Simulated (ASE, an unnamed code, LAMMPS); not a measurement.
**What do other settings change for Σ13 (111) twist boundary in Si (156 atoms)?**

The cell holds 156 atoms: 156 Si. Its edges and angles: a = 13.846 Å, b = 13.846 Å, c = 18.565 Å, α = 90.0°, β = 90.0°, γ = 120.0°. It derives from Si (diamond-structure). Diamond-structure Si (a = 5.431 Å); two grains turned against each other by 27.80 deg about [111]; 1 x 1 coincidence cells, 1 lattice periods a grain, two boundaries a cell, upper grain shifted by [0.67, 0.586] of the boundary cell and opened by 0 Å, one atom of each pair nearer than 1.293 Å removed; annealed from 600 K for 3 ps and minimised with a classical potential (one cell length free). Regions: lower grain, 78 atoms (78 Si); upper grain, 78 atoms (78 Si).

Geometry: as in the input.

Reference run: Kohn-Sham DFT, PBE, PAW (set soft_2), plane waves (unnamed code), cutoff 420 eV, Γ point, fermi-dirac smearing of 0.05 eV.

```
r.m.s. force component : 0.1595 eV/Å
pressure               : 1.113 GPa
SCF cycles             : 7
time                   : 27 s on 8 threads of AMD EPYC 7R43, shared host
```

Variants, in no order:
A. cutoff 600 eV
B. crystal.symmetry.detect = false, scf.mixing.algorithm = "anderson", scf.mixing.beta = 0.7 and total_charge = 1
C. cutoff 350 eV

Q: Order the variants from the smallest to the largest r.m.s. change of the forces.

A, C, B.

```
                                                                                                          variant  Δ force, r.m.s. (meV/Å)  share of r.m.s. force (%)
                                                                                                 A. cutoff 600 eV                    0.055                     0.0343
                                                                                                 C. cutoff 350 eV                    0.722                      0.453
B. crystal.symmetry.detect = false, scf.mixing.algorithm = "anderson", scf.mixing.beta = 0.7 and total_charge = 1                     13.7                       8.59
```

[Logs are printed without paths, hosts, clocks, repeated set-up lines and the standing remarks that a program may print on its own settings, such as how far it seeks lower states.]

[Hosts, paths, dates, database ids (printed as entryN), source tags and the programs' standing remarks are cut or masked in the printed files.]
